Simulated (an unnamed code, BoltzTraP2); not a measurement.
**LaScSe3 (invented, perovskite type): deformation potentials from strained cells**

Aim: how do the band edges of LaScSe3 (invented, perovskite type) move and split under small strains? The cell was relaxed beforehand at this level; its volume lies 17.2 % under that of the starting entry.

Calculated with the unnamed code; DFT PBE, scalar-relativistic, plane waves, PAW.

## Step 1: The structure

The structure is cubic, space group Pm-3m (No. 221). The conventional cell has a = 5.117 Å, b = 5.117 Å, c = 5.117 Å, α = 90.00°, β = 90.00°, γ = 90.00°. Nearest to La lie 12 Se at 3.62 Å. Nearest to Sc lie 6 Se at 2.56 Å. Nearest to Se lie 2 Sc at 2.56 Å and 4 La at 3.62 Å. Farther neighbours and most contacts between anions are not listed.

Coordinates:

```cif
data_structure
_symmetry_space_group_name_H-M 'P 1'
_symmetry_Int_Tables_number 1
_cell_length_a 5.1174
_cell_length_b 5.1174
_cell_length_c 5.1174
_cell_angle_alpha 90.000
_cell_angle_beta 90.000
_cell_angle_gamma 90.000
_cell_volume 134.01
loop_
_atom_site_label
_atom_site_type_symbol
_atom_site_fract_x
_atom_site_fract_y
_atom_site_fract_z
_atom_site_occupancy
La1 La 0.00000 0.00000 0.00000 1
Sc2 Sc 0.50000 0.50000 0.50000 1
Se3 Se 0.50000 0.50000 0.00000 1
Se4 Se 0.50000 0.00000 0.50000 1
Se5 Se 0.00000 0.50000 0.50000 1
```

## Step 2: Tight relaxation

The runs that follow take small differences, which need a base closer to rest than an ordinary relaxation gives.

Contents of input.yaml:

```yaml
crystal:
  lattice:
    - [5.1173810801, 0.0, 0.0]
    - [0.0, 5.1173810801, 0.0]
    - [0.0, 0.0, 5.1173810801]
  atoms:
    - { symbol: La, position: [0.0, 0.0, 0.0] }
    - { symbol: Sc, position: [0.5, 0.5, 0.5] }
    - { symbol: Se, position: [0.5, 0.5, 0.0] }
    - { symbol: Se, position: [0.5, 0.0, 0.5] }
    - { symbol: Se, position: [0.0, 0.5, 0.5] }
kpoints:
  mp_grid: { grid: [6, 6, 6] }
hamiltonian:
  xc: pbe
scf:
  occupations: { method: fixed }
output:
  forces: true
  stress: true
  eigenvalues: true
relax:
  adjacent_minimum: "off"
  f_tol: 0.001
  max_steps: 60
  cell: { stress_tol: 0.01 }
```

Started as:

```console
> dft run input.yaml --threads 4 --pin off --max-ram 9216MiB --backend cpu --events-out ev --progress --plain --runs-dir out
```

Numbers of over 12 decimals in the logs are rounded to 6 here.

The program printed:

```text
Engine: dft, x86_64-unknown-linux-gnu
Pseudopotentials: kind: paw
Pseudopotential: La, paw, valence charge 11, recommended cutoff 420 eV (normal), La.paw
Pseudopotential: Sc, paw, valence charge 11, recommended cutoff 420 eV (normal), Sc.paw
Pseudopotential: Se, paw, valence charge 16, recommended cutoff 420 eV (normal), Se.paw
Functional definition: PBE
  parameter kappa = 0.804
[...]
cell:  # Å, volume = 134.0119 Å³
    - [5.1173810801, 0.0, 0.0]
    - [0.0, 5.1173810801, 0.0]
    - [0.0, 0.0, 5.1173810801]
  atoms:
    - { symbol: La, position: [0.0, 0.0, 0.0] }
    - { symbol: Sc, position: [0.5, 0.5, 0.5] }
    - { symbol: Se, position: [0.5, 0.5, 0.0] }
    - { symbol: Se, position: [0.5, 0.0, 0.5] }
    - { symbol: Se, position: [0.0, 0.5, 0.5] }
[key lines of the parts left out:]
SCF converged after 7 iterations
Free energy (F): -24800.770391 eV
Fermi energy:    9.196371 eV
P = ⅓ Tr σ = 0.0029 GPa (0.029 kbar)
```

It took 4.6 s on 4 threads of Intel Xeon Platinum 8259CL at 2.50GHz (Skylake/Cascade Lake), shared host; peak memory 0.62 GiB.

Little changed from the start: no atom moved by 0.005 Å and no cell edge by 0.1 %.

Numbers from this step:

| Item | Value |
| --- | --- |
| free energy | -24800.7704 eV |
| pressure | 0.002855 GPa |
| energy per atom | -4960.1541 eV |
| volume per atom | 26.80 Å³ |
| VBM k | -0.5, -0.5, -0.5 |
| CBM k | 0, 0, 0 |
| gap on the ground-state mesh | 0.7814 eV |
| direct gap on the ground-state mesh | 0.8803 eV |

## Step 3: Curvature at the band edges

The curvature is taken from levels at small steps around each extremum, in 13 directions and at two step lengths.

input.yaml, the sections that differ from step 2:

```yaml
scf:
  occupations: { method: gaussian, width: 0.01 }
  n_extra_bands: 11
output:
  eigenvalues: true
  eigenstates:
    kpoints:
      - [0.0, 0.0, 0.0]
      - [0.006515652, 0.0, 0.0]
      - [0.0, 0.006515652, 0.0]
      - [0.0, 0.0, 0.006515652]
      - [0.004607262, 0.004607262, 0.0]
      - [0.004607262, -0.004607262, 0.0]
      - [0.004607262, 0.0, 0.004607262]
      - [0.004607262, 0.0, -0.004607262]
      [... 151 more points cut here ...]
checkpoint:
  read: start.run
  write: ck
  compress: false
  write_wavefunctions: false
  write_every: 100000
# crystal, kpoints, hamiltonian: as in step 2
# relax: removed
```

The program printed:

```text
Warning: checkpoint.read: basis.xc_grid differs: saved 2, current 1 (points along each axis for each point of the dense box; where the key is left out runs that use forces, runs that use the stress, dielectric runs by a finite field, finite-displacement phonons, runs of phonons.displacement_patterns under a GGA or a meta-GGA, phonons by method: dfpt, dielectric runs by the response, runs on support functions, runs on [...]
[...]
--- Band table (eV; the first three rows and the last of 20) ---
  k-point 0: bands = [... 31 lower, 7.8916, 9.0976, 9.0976, 9.0976, 9.9778, 9.9778, 9.9778, 10.0882, ... 7 higher]
  k-point 1: bands = [... 31 lower, 7.5825, 8.2997, 8.8883, 8.8883, 9.9840, 10.0797, 10.1070, 10.1239, ... 7 higher]
  k-point 2: bands = [... 31 lower, 7.1005, 7.1005, 8.6378, 8.6378, 9.9889, 10.0721, 10.1099, 10.1209, ... 7 higher]
  k-point 19: bands = [... 31 lower, 6.6106, 9.1964, 9.1964, 9.1964, 10.1010, 10.1010, 10.1010, 10.1782, ... 7 higher]
[key lines of the parts left out:]
SCF converged after 6 iterations
Free energy (F): -24800.770353 eV
Fermi energy:    9.587098 eV
```

Run time: 8.6 s. Hardware: 4 threads; peak memory 0.82 GiB; 32 s of CPU time.

Numbers from this step:

```yaml
gap: 0.7814 eV
direct_gap_on_the_ground_state_mesh: 0.8802 eV
least_direct_gap_at_the_extrema: 0.8802 eV
```

Principal masses from central differences at 0.008 and 0.03 1/Å; none where several bands meet, where no mass tensor could be fitted or where the gap at the point is too small for a parabola. Band extrema:

| band | point | k1 | k2 | k3 | valleys in the zone | degeneracy | E - E_VBM (eV) | direct gap there (eV) | m1 (m_e) | m2 (m_e) | m3 (m_e) | DOS mass of one valley (m_e) | conductivity mass (m_e) | non-parabolicity (1/eV) |
| --- | --- | --- | --- | --- | --- | --- | --- | --- | --- | --- | --- | --- | --- | --- |
| conduction | Γ | 0 | 0 | 0 | 1 | 3 | 0.7814 | 0.8802 | - | - | - | - | - | - |
| valence | R | -0.5 | -0.5 | -0.5 | 1 | 3 | 0 | 0.9046 | - | - | - | - | - | - |
| valence | Γ | 0 | 0 | 0 | 1 | 3 | -0.0988 | 0.8802 | - | - | - | - | - | - |

The refined gap is 0.781 eV, within a few meV of the value on the ground-state mesh. The valence top is threefold here, which spin–orbit coupling would split.

## Step 4: Strained cell: uniform, +0.5 %

Uniform scaling of the cell gives the volume potentials and the stiffness against it.

The cell differs from the one that the last finished run ended in (a 5.117 → 5.143 Å, b 5.117 → 5.143 Å, c 5.117 → 5.143 Å).

Contents of input.yaml:

```yaml
crystal:
  lattice:
    - [5.1429679855, 0.0, 0.0]
    - [0.0, 5.1429679855, 0.0]
    - [0.0, 0.0, 5.1429679855]
  atoms:
    - { symbol: La, position: [0.0, 0.0, 0.0] }
    - { symbol: Sc, position: [0.5, 0.5, 0.5] }
    - { symbol: Se, position: [0.5, 0.5, 0.0] }
    - { symbol: Se, position: [0.5, 0.0, 0.5] }
    - { symbol: Se, position: [0.0, 0.5, 0.5] }
kpoints:
  mp_grid: { grid: [4, 4, 4] }
hamiltonian:
  xc: pbe
scf:
  occupations: { method: gaussian, width: 0.01 }
  n_extra_bands: 9
output:
  forces: true
  stress: true
  eigenvalues: true
  eigenstates: { kpoints: [[0.0, 0.0, 0.0], [0.5, 0.5, 0.5]] }
  write_potential: true
  volumetric_format: npy
```

The program printed:

```text
[...]
Crystal: 5 atoms, lattice volume = 136.032 Å³
Basis set: ecut = 420 eV, 2601 PW (Γ), exchange–correlation on 72×72×72 points (8 copies of the dense FFT grid, shifted against one another)
Bands: 44, of which v1, the nominal top of the filled ones, is band 35 counted from 1 (34 counted from 0)
Symmetry: 48 space group operations
[...]
k-points: 10 of 64
[...]
k-point 0: bands = [... 31 lower, 7.7226, 8.8851, 8.8851, 8.8851, 9.7944, 9.7944, 9.7944, 9.9019, ... 5 higher]
  k-point 1: bands = [... 31 lower, 7.1701, 7.4849, 8.5474, 8.5474, 9.7819, 9.8567, 9.8876, 9.9038, ... 5 higher]
  k-point 2: bands = [... 31 lower, 6.7311, 6.7483, 8.3392, 8.3392, 9.7779, 9.8487, 9.8851, 9.8913, ... 5 higher]
  k-point 9: bands = [... 31 lower, 6.4432, 8.9975, 8.9975, 8.9975, 9.8776, 9.8776, 9.8776, 9.9521, ... 5 higher]
[key lines of the parts left out:]
SCF converged after 7 iterations
Free energy (F): -24800.750781 eV
Fermi energy:    9.387715 eV
P = ⅓ Tr σ = -0.8394 GPa (-8.394 kbar)
```

Wall time 1.9 s (4 threads); peak memory 0.6 GiB.

A gap read on the k-mesh alone can miss the band edges.

From the run's Fermi level; bands 1 to 35 are filled. Levels at the listed points:

| k1 | k2 | k3 | band 33 (eV) | band 34 (eV) | band 35 (eV) | band 36 (eV) | band 37 (eV) | band 38 (eV) |
| --- | --- | --- | --- | --- | --- | --- | --- | --- |
| 0 | 0 | 0 | -0.5026 | -0.5026 | -0.5026 | 0.4067 | 0.4067 | 0.4067 |
| 0.5 | 0.5 | 0.5 | -0.3902 | -0.3902 | -0.3902 | 0.4898 | 0.4898 | 0.4898 |

The pressure is -0.84 GPa.

## Step 5: Strained cell: uniform, -0.5 %

The opposite sign, so that central differences cancel the even orders.

The cell differs from the one that the last finished run ended in (a 5.143 → 5.092 Å, b 5.143 → 5.092 Å, c 5.143 → 5.092 Å).

Edit input.yaml of step 4 so:

```diff
@@ -2,5 +2,5 @@
   lattice:
-    - [5.1429679855, 0.0, 0.0]
-    - [0.0, 5.1429679855, 0.0]
-    - [0.0, 0.0, 5.1429679855]
+    - [5.0917941747, 0.0, 0.0]
+    - [0.0, 5.0917941747, 0.0]
+    - [0.0, 0.0, 5.0917941747]
   atoms:
```

The program printed:

```text
[...]
Crystal: 5 atoms, lattice volume = 132.012 Å³
Basis set: ecut = 420 eV, 2553 PW (Γ), exchange–correlation on 72×72×72 points (8 copies of the dense FFT grid, shifted against one another)
Bands: 44, of which v1, the nominal top of the filled ones, is band 35 counted from 1 (34 counted from 0)
Symmetry: 48 space group operations
[...]
k-points: 10 of 64
[...]
k-point 0: bands = [... 31 lower, 8.0702, 9.3198, 9.3198, 9.3198, 10.1553, 10.1553, 10.1553, 10.2795, ... 5 higher]
  k-point 1: bands = [... 31 lower, 7.4919, 7.8723, 8.9626, 8.9626, 10.1969, 10.3101, 10.3493, 10.3664, ... 5 higher]
  k-point 2: bands = [... 31 lower, 7.0415, 7.0460, 8.7461, 8.7461, 10.2143, 10.3112, 10.3540, 10.3593, ... 5 higher]
  k-point 9: bands = [... 31 lower, 6.7760, 9.4075, 9.4075, 9.4075, 10.3442, 10.3442, 10.3442, 10.4250, ... 5 higher]
[key lines of the parts left out:]
SCF converged after 7 iterations
Free energy (F): -24800.748960 eV
Fermi energy:    9.781395 eV
P = ⅓ Tr σ = 1.0315 GPa (10.315 kbar)
```

It took 1.8 s on 4 threads; peak memory 0.57 GiB; 5.5 s of CPU time.

From the run's Fermi level; bands 1 to 35 are filled. Levels at the listed points:

| k1 | k2 | k3 | band 33 (eV) | band 34 (eV) | band 35 (eV) | band 36 (eV) | band 37 (eV) | band 38 (eV) |
| --- | --- | --- | --- | --- | --- | --- | --- | --- |
| 0 | 0 | 0 | -0.4616 | -0.4616 | -0.4616 | 0.3739 | 0.3739 | 0.3739 |
| 0.5 | 0.5 | 0.5 | -0.3739 | -0.3739 | -0.3739 | 0.5628 | 0.5628 | 0.5628 |

The pressure is 1.03 GPa.

The run ends at a pressure of 1.03 GPa.

## Step 6: Strained cell: along z, +0.5 %

A stretch along z lowers the symmetry: it can split degenerate edges and shift valleys on the z axis against those on x and y.

The cell differs from the one that the last finished run ended in (a 5.092 → 5.117 Å, b 5.092 → 5.117 Å, c 5.092 → 5.143 Å).

Edit input.yaml of step 5 so:

```diff
@@ -2,5 +2,5 @@
   lattice:
-    - [5.0917941747, 0.0, 0.0]
-    - [0.0, 5.0917941747, 0.0]
-    - [0.0, 0.0, 5.0917941747]
+    - [5.1173810801, 0.0, 0.0]
+    - [0.0, 5.1173810801, 0.0]
+    - [0.0, 0.0, 5.1429679855]
   atoms:
```

The program printed:

```text
[...]
Crystal: 5 atoms, lattice volume = 134.682 Å³
Basis set: ecut = 420 eV, 2601 PW (Γ), exchange–correlation on 72×72×72 points (8 copies of the dense FFT grid, shifted against one another)
Bands: 44, of which v1, the nominal top of the filled ones, is band 35 counted from 1 (34 counted from 0)
Symmetry: 16 space group operations
[...]
k-points: 18 of 64
[...]
k-point 0: bands = [... 31 lower, 7.8371, 9.0240, 9.0302, 9.0302, 9.9108, 9.9108, 9.9199, 10.0116, ... 5 higher]
  k-point 1: bands = [... 31 lower, 7.2802, 7.6131, 8.6976, 8.6976, 9.9229, 10.0091, 10.0378, 10.0554, ... 5 higher]
  k-point 2: bands = [... 31 lower, 6.8418, 6.8563, 8.4908, 8.4908, 9.9237, 10.0026, 10.0388, 10.0448, ... 5 higher]
  k-point 17: bands = [... 31 lower, 6.5599, 9.1214, 9.1214, 9.1541, 10.0304, 10.0304, 10.0328, 10.1077, ... 5 higher]
[key lines of the parts left out:]
SCF converged after 7 iterations
Free energy (F): -24800.754697 eV
Fermi energy:    9.532370 eV
P = ⅓ Tr σ = -0.2406 GPa (-2.406 kbar)
```

Wall time 2.6 s (4 threads); peak memory 0.61 GiB; 8.8 s of CPU time.

From the run's Fermi level; bands 1 to 35 are filled. Levels at the listed points:

| k1 | k2 | k3 | band 33 (eV) | band 34 (eV) | band 35 (eV) | band 36 (eV) | band 37 (eV) | band 38 (eV) |
| --- | --- | --- | --- | --- | --- | --- | --- | --- |
| 0 | 0 | 0 | -0.5084 | -0.5022 | -0.5022 | 0.3784 | 0.3784 | 0.3875 |
| 0.5 | 0.5 | 0.5 | -0.4109 | -0.4109 | -0.3783 | 0.498 | 0.498 | 0.5005 |

At this level the gap is 0.76 eV on the k-mesh of the self-consistent run, which can miss the band edges.

## Step 7: Strained cell: along z, -0.5 %

The same strain reversed: the difference of the two runs gives the linear term.

The cell differs from the one that the last finished run ended in (c 5.143 → 5.092 Å).

Edit input.yaml of step 6 so:

```diff
@@ -4,3 +4,3 @@
     - [0.0, 5.1173810801, 0.0]
-    - [0.0, 0.0, 5.1429679855]
+    - [0.0, 0.0, 5.0917941747]
   atoms:
```

The program printed:

```text
[...]
Crystal: 5 atoms, lattice volume = 133.342 Å³
Basis set: ecut = 420 eV, 2577 PW (Γ), exchange–correlation on 72×72×72 points (8 copies of the dense FFT grid, shifted against one another)
Bands: 44, of which v1, the nominal top of the filled ones, is band 35 counted from 1 (34 counted from 0)
Symmetry: 16 space group operations
[...]
k-points: 18 of 64
[...]
k-point 0: bands = [... 31 lower, 7.9533, 9.1709, 9.1709, 9.1772, 10.0278, 10.0373, 10.0373, 10.1370, ... 5 higher]
  k-point 1: bands = [... 31 lower, 7.3791, 7.7407, 8.8085, 8.8085, 10.0559, 10.1545, 10.1956, 10.2114, ... 5 higher]
  k-point 2: bands = [... 31 lower, 6.9280, 6.9358, 8.5905, 8.5905, 10.0664, 10.1536, 10.1965, 10.2020, ... 5 higher]
  k-point 17: bands = [... 31 lower, 6.6709, 9.2472, 9.2798, 9.2798, 10.1850, 10.1876, 10.1876, 10.2653, ... 5 higher]
[key lines of the parts left out:]
SCF converged after 7 iterations
Free energy (F): -24800.754106 eV
Fermi energy:    9.653843 eV
P = ⅓ Tr σ = 0.3828 GPa (3.828 kbar)
```

It took 2.7 s on 4 threads; peak memory 0.6 GiB.

From the run's Fermi level; bands 1 to 35 are filled. Levels at the listed points:

| k1 | k2 | k3 | band 33 (eV) | band 34 (eV) | band 35 (eV) | band 36 (eV) | band 37 (eV) | band 38 (eV) |
| --- | --- | --- | --- | --- | --- | --- | --- | --- |
| 0 | 0 | 0 | -0.4829 | -0.4829 | -0.4766 | 0.3739 | 0.3834 | 0.3834 |
| 0.5 | 0.5 | 0.5 | -0.4066 | -0.374 | -0.374 | 0.5312 | 0.5338 | 0.5338 |

The run ends at a pressure of 0.38 GPa.

[end of part 1 of 2]

[Launcher and loader lines and one remark on files are left out of these logs.]

[Logs are printed without paths, hosts, clocks, repeated set-up lines and the standing remarks that a program may print on its own settings, such as how far it seeks lower states.]

[Hosts, paths, dates, database ids (printed as entryN), source tags and the programs' standing remarks are cut or masked in the printed files.]
